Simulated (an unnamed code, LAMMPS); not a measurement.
# Structural relaxation of a frame of liquid Al9Ni from 1795 K (100 atoms), part 3 of 3

How does a frame of liquid Al9Ni from 1795 K (100 atoms) relax, and what do bonds and levels look like afterwards?

unnamed code; Kohn-Sham DFT, PBE, PAW (set soft_2), plane waves.

The cell: 90 Al and 10 Ni. The network of bonds at the start is that of the classical potential that made the cell.

So far, density (g/cm³): step 5 (structure statistics after relaxation) 2.65.

### Step 6. Single point at the relaxed geometry

One more single point at the end of the walk gives the fuller output and checks the residual forces.

The input, input.yaml:

```yaml
crystal:
  lattice:
    - [12.3626, 0.0, 0.0]
    - [0.0, 12.3626, 0.0]
    - [0.0, 0.0, 12.3626]
  atoms:
    - { symbol: Al, position: [0.26141, 0.77116, 0.01619] }
    - { symbol: Al, position: [0.14241, 0.43957, 0.11831] }
    - { symbol: Al, position: [0.06033, 0.30216, 0.96042] }
    - { symbol: Al, position: [0.99361, 0.25329, 0.59388] }
    - { symbol: Al, position: [0.39248, 0.36965, 0.52294] }
    - { symbol: Al, position: [0.71503, 0.08998, 0.8392] }
    - { symbol: Al, position: [0.17177, 0.39963, 0.52529] }
    - { symbol: Al, position: [0.88937, 0.42476, 0.88314] }
    - { symbol: Al, position: [0.02106, 0.04172, 0.28265] }
    - { symbol: Al, position: [0.04418, 0.85247, 0.73743] }
    - { symbol: Al, position: [0.8333, 0.4128, 0.55089] }
    - { symbol: Al, position: [0.69698, 0.15477, 0.45116] }
    - { symbol: Al, position: [0.65711, 0.89672, 0.71932] }
    - { symbol: Al, position: [0.47637, 0.81492, 0.93861] }
    - { symbol: Al, position: [0.18796, 0.80147, 0.53588] }
    - { symbol: Al, position: [0.26402, 0.48389, 0.31564] }
    - { symbol: Al, position: [0.34436, 0.34944, 0.82531] }
    - { symbol: Al, position: [0.0899, 0.82041, 0.32925] }
    - { symbol: Al, position: [0.54951, 0.18442, 0.28903] }
    - { symbol: Al, position: [0.08677, 0.32691, 0.31631] }
    - { symbol: Al, position: [0.05761, 0.11162, 0.07218] }
    - { symbol: Al, position: [0.20427, 0.99696, 0.41153] }
    - { symbol: Al, position: [0.69005, 0.41625, 0.73491] }
    - { symbol: Al, position: [0.43, 0.64832, 0.36826] }
    - { symbol: Al, position: [0.64897, 0.97156, 0.01303] }
    - { symbol: Al, position: [0.86314, 0.19931, 0.97827] }
    - { symbol: Al, position: [0.68717, 0.34159, 0.99615] }
    - { symbol: Al, position: [0.88776, 0.25473, 0.37689] }
    - { symbol: Al, position: [0.27405, 0.84622, 0.79903] }
    - { symbol: Al, position: [0.50432, 0.15409, 0.06433] }
    - { symbol: Al, position: [0.66901, 0.70519, 0.59542] }
    - { symbol: Al, position: [0.83487, 0.78352, 0.77795] }
    - { symbol: Al, position: [0.86363, 0.99306, 0.69018] }
    - { symbol: Al, position: [0.54361, 0.49972, 0.08524] }
    - { symbol: Al, position: [0.15167, 0.65908, 0.71513] }
    - { symbol: Al, position: [0.82776, 0.57839, 0.71241] }
    - { symbol: Al, position: [0.0693, 0.6084, 0.25105] }
    - { symbol: Al, position: [0.18704, 0.94735, 0.15833] }
    - { symbol: Al, position: [0.73068, 0.45936, 0.20366] }
    - { symbol: Al, position: [0.41379, 0.99629, 0.22664] }
    - { symbol: Al, position: [0.01804, 0.12152, 0.81116] }
    - { symbol: Al, position: [0.13339, 0.50434, 0.88266] }
    - { symbol: Al, position: [0.9075, 0.48697, 0.35176] }
    - { symbol: Al, position: [0.29644, 0.59226, 0.54783] }
    - { symbol: Al, position: [0.37661, 0.3294, 0.19594] }
    - { symbol: Al, position: [0.23326, 0.08101, 0.80085] }
    - { symbol: Al, position: [0.89633, 0.04788, 0.47311] }
    - { symbol: Al, position: [0.55165, 0.25161, 0.85137] }
    - { symbol: Al, position: [0.22326, 0.18689, 0.5647] }
    - { symbol: Al, position: [0.14754, 0.3055, 0.75116] }
    - { symbol: Al, position: [0.06692, 0.58792, 0.48552] }
    - { symbol: Al, position: [0.33023, 0.50905, 0.00749] }
    - { symbol: Al, position: [0.34418, 0.99454, 0.99866] }
    - { symbol: Al, position: [0.41026, 0.18394, 0.68713] }
    - { symbol: Al, position: [0.04747, 0.71701, 0.92138] }
    - { symbol: Al, position: [0.85844, 0.87747, 0.31863] }
    - { symbol: Al, position: [0.42206, 0.8731, 0.44979] }
    - { symbol: Al, position: [0.64014, 0.20578, 0.65708] }
    - { symbol: Al, position: [0.52558, 0.44287, 0.32189] }
    - { symbol: Al, position: [0.46075, 0.78945, 0.66629] }
    - { symbol: Al, position: [0.81051, 0.75275, 0.99829] }
    - { symbol: Al, position: [0.52784, 0.02276, 0.58876] }
    - { symbol: Al, position: [0.23205, 0.15497, 0.2432] }
    - { symbol: Al, position: [0.72152, 0.56026, 0.92735] }
    - { symbol: Al, position: [0.50204, 0.55567, 0.62874] }
    - { symbol: Al, position: [0.75189, 0.22011, 0.18781] }
    - { symbol: Al, position: [0.88371, 0.96134, 0.92948] }
    - { symbol: Al, position: [0.43472, 0.68234, 0.12329] }
    - { symbol: Al, position: [0.98636, 0.81438, 0.12682] }
    - { symbol: Al, position: [0.51427, 0.48588, 0.85749] }
    - { symbol: Al, position: [0.30867, 0.97439, 0.61838] }
    - { symbol: Al, position: [0.84264, 0.25146, 0.74946] }
    - { symbol: Al, position: [0.49748, 0.01152, 0.82626] }
    - { symbol: Al, position: [0.11314, 0.93776, 0.94028] }
    - { symbol: Al, position: [0.80817, 0.67049, 0.22127] }
    - { symbol: Al, position: [0.62738, 0.77865, 0.11782] }
    - { symbol: Al, position: [0.94039, 0.56353, 0.0628] }
    - { symbol: Al, position: [0.29918, 0.79232, 0.25267] }
    [... 16 atom lines left out ...]
    - { symbol: Ni, position: [0.21508, 0.66691, 0.38041], spin: 0.6 }
    - { symbol: Ni, position: [0.38574, 0.15679, 0.89493], spin: 0.6 }
    - { symbol: Ni, position: [0.58045, 0.32248, 0.16479], spin: 0.6 }
    - { symbol: Ni, position: [0.06488, 0.156, 0.43819], spin: 0.6 }
    - { symbol: Ni, position: [0.44468, 0.34227, 0.00018], spin: 0.6 }
    - { symbol: Ni, position: [0.59837, 0.62151, 0.24594], spin: 0.6 }
magnetization:
  spin_polarized: true
kpoints:
  mp_grid: { grid: [2, 2, 2] }
hamiltonian:
  xc: pbe
scf:
  occupations: { method: cold, width: 0.15 }
  lower_state_search: "off"
output:
  forces: true
  stress: true
  populations: intrinsic
  dos:
    method: { smearing: { sigma: 0.08 } }
    de: 0.1
    projected: { site_lists: { Al: [Al], Ni: [Ni] } }
  eigenvalues: true
  write_density: true
  write_potential: true
  volumetric_format: npy
```

Launch:

```
> dft run input.yaml --threads 16 --pin off --max-ram 31232MiB --backend cpu --events-out ev --progress --plain --runs-dir out
```

Numbers of over 12 decimals in the logs are rounded to 6 here.

What it wrote:

```text
[...]
Crystal: 100 atoms, lattice volume = 1889.424 Å³
Basis set: ecut = 420 eV, 37073 PW (Γ), exchange–correlation on 180×180×180 points (8 copies of the dense FFT grid, shifted against one another)
Bands: 328, of which v1, the nominal top of the filled ones, is band 225 counted from 1 (224 counted from 0)
Symmetry: 1 space group operations
[...]
k-points: 8
[...]
Starting moments: Σ|m| = 6 μB on 10 of 100 sites
[...]
SCF iter   1: F=—  HF=-106795.500865 eV  |F-HF|=—  |Δ(HF+E_count)|=         —  Δρ=5.54e-2 (↑2.37e-2 ↓5.54e-2)  dr2=1.98e2  dr2_m=4.94e0  M=0.565 μB ∫|m|=1.088 μB  β_m=0.30  ethr=3.10e-3  ⟨swp⟩=7.0  Hψ=24713  notcnv=0
[...]
SCF iter  30: F=-106771.677785 eV  HF=-106771.677785 eV  |F-HF|=9.69e-9  |Δ(HF+E_count)|=   8.92e-9  S|Δr|=    0.00e0  Δρ=4.28e-7 (↑4.28e-7 ↓4.25e-7)  dr2=1.52e-8  dr2_m=2.13e-10  M=-0.000 μB ∫|m|=0.000 μB  ethr=2.22e-11  ⟨swp⟩=7.0  Hψ=25608  notcnv=0
[...]
SCF 1 converged in 30 iterations: F = -106771.677785 eV  dr2 = 1.52e-8
[...]
SCF converged after 30 iterations
Magnetization: -0.0000 μB (225.0000 up, 225.0000 down)
Absolute magnetization: 0.0001 μB (∫|ρ↑−ρ↓|, with the PAW one-centre terms)
[...]
Per-site moments (μB) at R_I (Å): [(-1.4988157313897214e-7, 1.133388), (-6.166408600156263e-8, 1.146530), (-2.0649232352711844e-8, 1.126569), (-2.9901755314158746e-8, 1.004294), (-1.909936613045589e-7, [...]
Free energy (F): -106771.677785 eV
[...]
Internal energy: -106771.718959 eV  (E = F + TS)
E sigma→0 (E₀):  -106771.691510 eV
Entropy (-TS):   0.041173 eV (0.412 meV/atom)
Fermi energy:    6.677666 eV
[...]
--- Forces (eV/Å), atoms counted from 1 ---
  atom   1  Al     0.00352228    -0.00588258     0.01212097
  atom   2  Al     0.00602903    -0.00070229    -0.00339299
  atom   3  Al    -0.00683860     0.00870640    -0.01435392
  atom   4  Al    -0.00605732    -0.01836080     0.00004777
  atom   5  Al    -0.00512805    -0.00400196    -0.00210646
  atom   6  Al    -0.00556508     0.00689322     0.00360752
  atom   7  Al    -0.00117735    -0.00406665    -0.01367725
  atom   8  Al    -0.01325344     0.00660403    -0.00301440
  atom   9  Al     0.00188737     0.01452053     0.00291665
  atom  10  Al     0.00159474    -0.00311314    -0.00736567
  atom  11  Al    -0.00551168    -0.00014440     0.00318278
  atom  12  Al    -0.00185536    -0.00629239    -0.00991907
  atom  13  Al    -0.00804851    -0.00643112    -0.00410833
  atom  14  Al    -0.00262451     0.00459481     0.00381711
[...]
atom  99  Ni     0.01211082    -0.01261296     0.00474011
  atom 100  Ni    -0.00477658     0.00722219     0.00298791
  max |Σ_I F_I| component: 1.35e-5 eV/Å
--- Stress (GPa, compression-positive) ---
       -4.910711       0.013047       0.159986
        0.013047      -4.950989      -0.146293
        0.159986      -0.146293      -5.027999
  P = ⅓ Tr σ = -4.9632 GPa (-49.632 kbar)
--- Band table (eV; the first three rows and the last of 16) ---
[...]
--- intrinsic populations: 100 sites ---
  site symbol       q [e]    m [muB]
     0     Al      2.9469    -0.0000
     1     Al      3.0327    -0.0000
     2     Al      3.0981    -0.0000
[...]
99     Ni     17.5938    -0.0000
  spilling = 0.000000 (of n_electrons = 450.000000)
```

It took 3 min on 16 threads of Arm Neoverse V2, shared host; peak memory 25 GiB.

Numbers from this run:

| Quantity | Value |
| --- | --- |
| free energy | -106771.6778 eV |
| free energy per atom | -1067.7168 eV/atom |
| SCF cycles | 30 |
| pressure | -4.963 GPa |
| r.m.s. force component | 0.0073 eV/Å |
| longest force | 0.02914 eV/Å |
| Fermi energy | 6.678 eV |
| levels partly filled by over 2 per cent | 88 |

Density of states as counts of states in windows of 1 eV (from the Fermi level), total and the larger projections:

```csv
from (eV),to (eV),total up,total down,Al p,Al s,Ni d
-18,-11,0.0,0.0,0.0,0.0,0.0
-11,-10,0.1,0.1,0.0,0.1,0.0
-10,-9,4.2,4.2,2.8,4.7,0.0
-9,-8,7.5,7.5,7.4,6.8,0.0
-8,-7,10.7,10.7,12.0,8.6,0.1
-7,-6,12.4,12.4,14.2,9.6,0.3
-6,-5,16.2,16.2,18.7,11.9,1.1
-5,-4,16.5,16.5,18.0,10.8,3.4
-4,-3,24.2,24.2,23.7,11.1,12.5
-3,-2,41.2,41.2,27.7,7.4,45.9
-2,-1,29.7,29.7,29.0,7.7,21.2
-1,0,22.1,22.1,28.1,9.1,5.3
0,1,21.6,21.6,26.2,11.2,3.0
1,2,21.7,21.7,26.7,10.9,1.9
2,3,26.9,26.9,33.0,12.6,1.6
```

The curve was stored every 0.10 eV, coarse against its broadening of 0.08 eV, so these counts are rough.

The stored curve holds about 369 of the 450 electrons; the rest, give or take the few that broadening carries across the Fermi level, lie in deeper levels below its range.

The levels nearest the highest filled one (over half full), pooled over k-points and spins:

```csv
level less the highest filled one (eV),occupation
-0.0136,0.625
-0.0136,0.625
-0.0029,0.571
-0.0029,0.571
0,0.556
0,0.556
0.0221,0.448
0.0221,0.448
0.0268,0.426
0.0268,0.426
0.0279,0.42
0.0279,0.42
```

Valence density in the ac plane at fractional y = 0.012, with atoms of Al and Ni within 0.2 Å of it. It is the smooth field of the valence electrons, not physical close to the nuclei.

Ten steps, logarithmic in the rise over the least value, from '0' (0 e/Å³) to '9' (37 e/Å³), each cell a mean:
```
00000000000000000000000000000000000
00000000000000000000000000000000000
00000000000000000000000000000000000
00000000000000000000000000000000000
00000000000000000000000000000000000
00000000000000000000000000000000000
00000000000000000000000000000000000
00000000000000000000000000000000000
00000000000000000000000000000000000
00000000000000000000000000000000000
00000000000000000000000000000000000
00000000000000000000000000000000000
00000000000000000111110000000000000
00000000000000001257521000000000000
00000000000000001389841000000000000
00000000000000000256521000000000000
00000000000000000011110000000000000
00000000000000000000000000000000000
00000000000000000000000000000000000
00000000000000000000000000000000000
00000000000000000000000000000000000
00000000000000000000000000000000000
00000000000000000000000000000000000
00000000000000000000000000000000000
```
Columns run along a (12.4 Å), rows up along c (12.4 Å). Atoms in or near the plane, at fractional coordinates: Al at (0.20, 0.41), Al at (0.41, 0.23), Al at (0.53, 0.59), Al at (0.50, 0.83), Al at (0.08, 0.60), Al at (0.85, 0.14), Ni at (0.55, 0.39).

Electrostatic potential energy in the ac plane at fractional y = 0.012, with atoms of Al and Ni within 0.2 Å of it. With pseudopotentials it is smooth inside the atoms' cores, unlike the true potential.

Values in eV, 13 rows by 16 columns, each cell a mean:
```
  7   0   1   7   0  -6  -3   7   7   3  -4   2   7  -3  -9   3
  7   5   5   5   5   7   5  -5  -6   4   6   2   5   1  -3   5
  7   8   6  -3  -1   8   5  -7  -7   2   6   2   5   5   6   8
  8   7   8   5   4   6   8   5   3   7   8   8   3  -7  -7   5
 -4  -6   0   5  -7  -8   4   1  -5  -1   8   9   5  -6  -6   4
 -6  -6  -2   6  -4  -5   5  -4  -5  -6   6   6   7   5   3   5
  6   5   2  -2   4   7   8   6   0   3   5   0   4  -3  -9  -3
  8   7  -7  -5  -4   7   7   4 -11 -10   5   7   8   2  -5   2
 -6   1   1  -3   4   8   6   4  -6  -5   5   8   9   9   7   0
 -8  -3   7   7   8   1  -7  -6   6   0 -10  -3   8   7   6  -4
  4   5  -1  -3   6   2  -6  -5   7   3  -5   1   0  -6  -5   5
  7   6   2   1   6   5   5   8   9   7   4   6   0  -6  -6   7
  7   5   7   8  -2  -7  -5   8   8  -2 -10  -3   7   4   4   8
```
Columns run along a (12.4 Å; values clipped at the 3rd and 97th percentile), rows up along c (12.4 Å). Atoms in or near the plane, at fractional coordinates: Al at (0.20, 0.41), Al at (0.41, 0.23), Al at (0.53, 0.59), Al at (0.50, 0.83), Al at (0.08, 0.60), Al at (0.85, 0.14), Ni at (0.55, 0.39).

Within 0.4 eV of the Fermi level the largest share is Al p (66 % of the projected weight).

The surroundings of Al27, which has 12 bonded neighbours where the commonest count for Al is 11, nearest first, numbered as they follow in the input and with coordinates relative to it.

```
atom      x      y      z  distance (Å)  bonds
Al27   0.00   0.00   0.00          0.00     12
Ni97  -1.32  -0.24   2.08          2.48      9
Al48  -1.68  -1.11  -1.79          2.69     12
Al26   2.18  -1.76  -0.22          2.81     11
Al34  -1.77   1.95   1.10          2.86     11
Al64   0.42   2.70  -0.85          2.87      8
Al66   0.80  -1.50   2.37          2.92     11
Ni99  -3.00   0.01   0.05          3.00     11
Al39   0.54   1.46   2.57          3.00     11
 Al8   2.50   1.03  -1.40          3.04     11
Al70  -2.14   1.78  -1.71          3.27     11
Al30  -2.26  -2.32   0.84          3.35     13
Al23   0.04   0.92  -3.23          3.36     12
```

The column of bonds counts only the pairs Al-Al within 3.58 Å, Al-Ni within 3.53 Å, Ni-Ni within 3.58 Å; other neighbours, such as metal atoms beside each other in a compound, aren't counted, and periodic images can show an atom twice.

### Step 7. Results

| Quantity | Value |
| --- | --- |
| energy change in the relaxation | -298.1 meV/atom |
| r.m.s. displacement | 1.215 Å |
| largest displacement | 2.681 Å |
| free energy per atom | -1067.7168 eV/atom |
| pressure | -4.963 GPa |
| r.m.s. force component | 0.0073 eV/Å |
| wall time of the 3 DFT runs | 68 min |

In words: Relaxation lowers the energy by 298 meV/atom and moves atoms by 1.2 Å r.m.s.; the r.m.s. force component goes from 1.0 to 0.0073 eV/Å. By the final cutoffs 118 of 504 bonded pairs parted and 136 joined. From the first step to the last the energy fell by 29.806 eV, and the largest move was 2.68 Å (Al64). The Ni-Ni bonds change most in mean length: from 2.531 Å (spread 0.321) to 2.835 Å (spread 0.154), and their number from 6 to 5. Counting bonds as in the table, 31 % of Al atoms have 11 and 40 % of Ni atoms have 9 bonded neighbours. 88 levels are partly filled, by over 2 % (on the run's k-points), as in a metal.

What to keep in mind: In the spin-polarised runs the search for a state of lower energy was switched off. The network of bonds at the start is that of the classical potential that made the cell; in DFT 118 of its 504 bonded pairs passed out of the cutoffs and 136 came within them. The run was spin polarised, started with 10 parallel moments, ending at 0.0 μB in the cell; the starting moments vanished. The moments were started parallel, whereas the real liquid is a paramagnet at this temperature. The pressure of -5.0 GPa means that a free cell would contract at this level.

[Logs are printed without paths, hosts, clocks, repeated set-up lines and the standing remarks that a program may print on its own settings, such as how far it seeks lower states.]

[Hosts, paths, dates, database ids (printed as entryN), source tags and the programs' standing remarks are cut or masked in the printed files.]
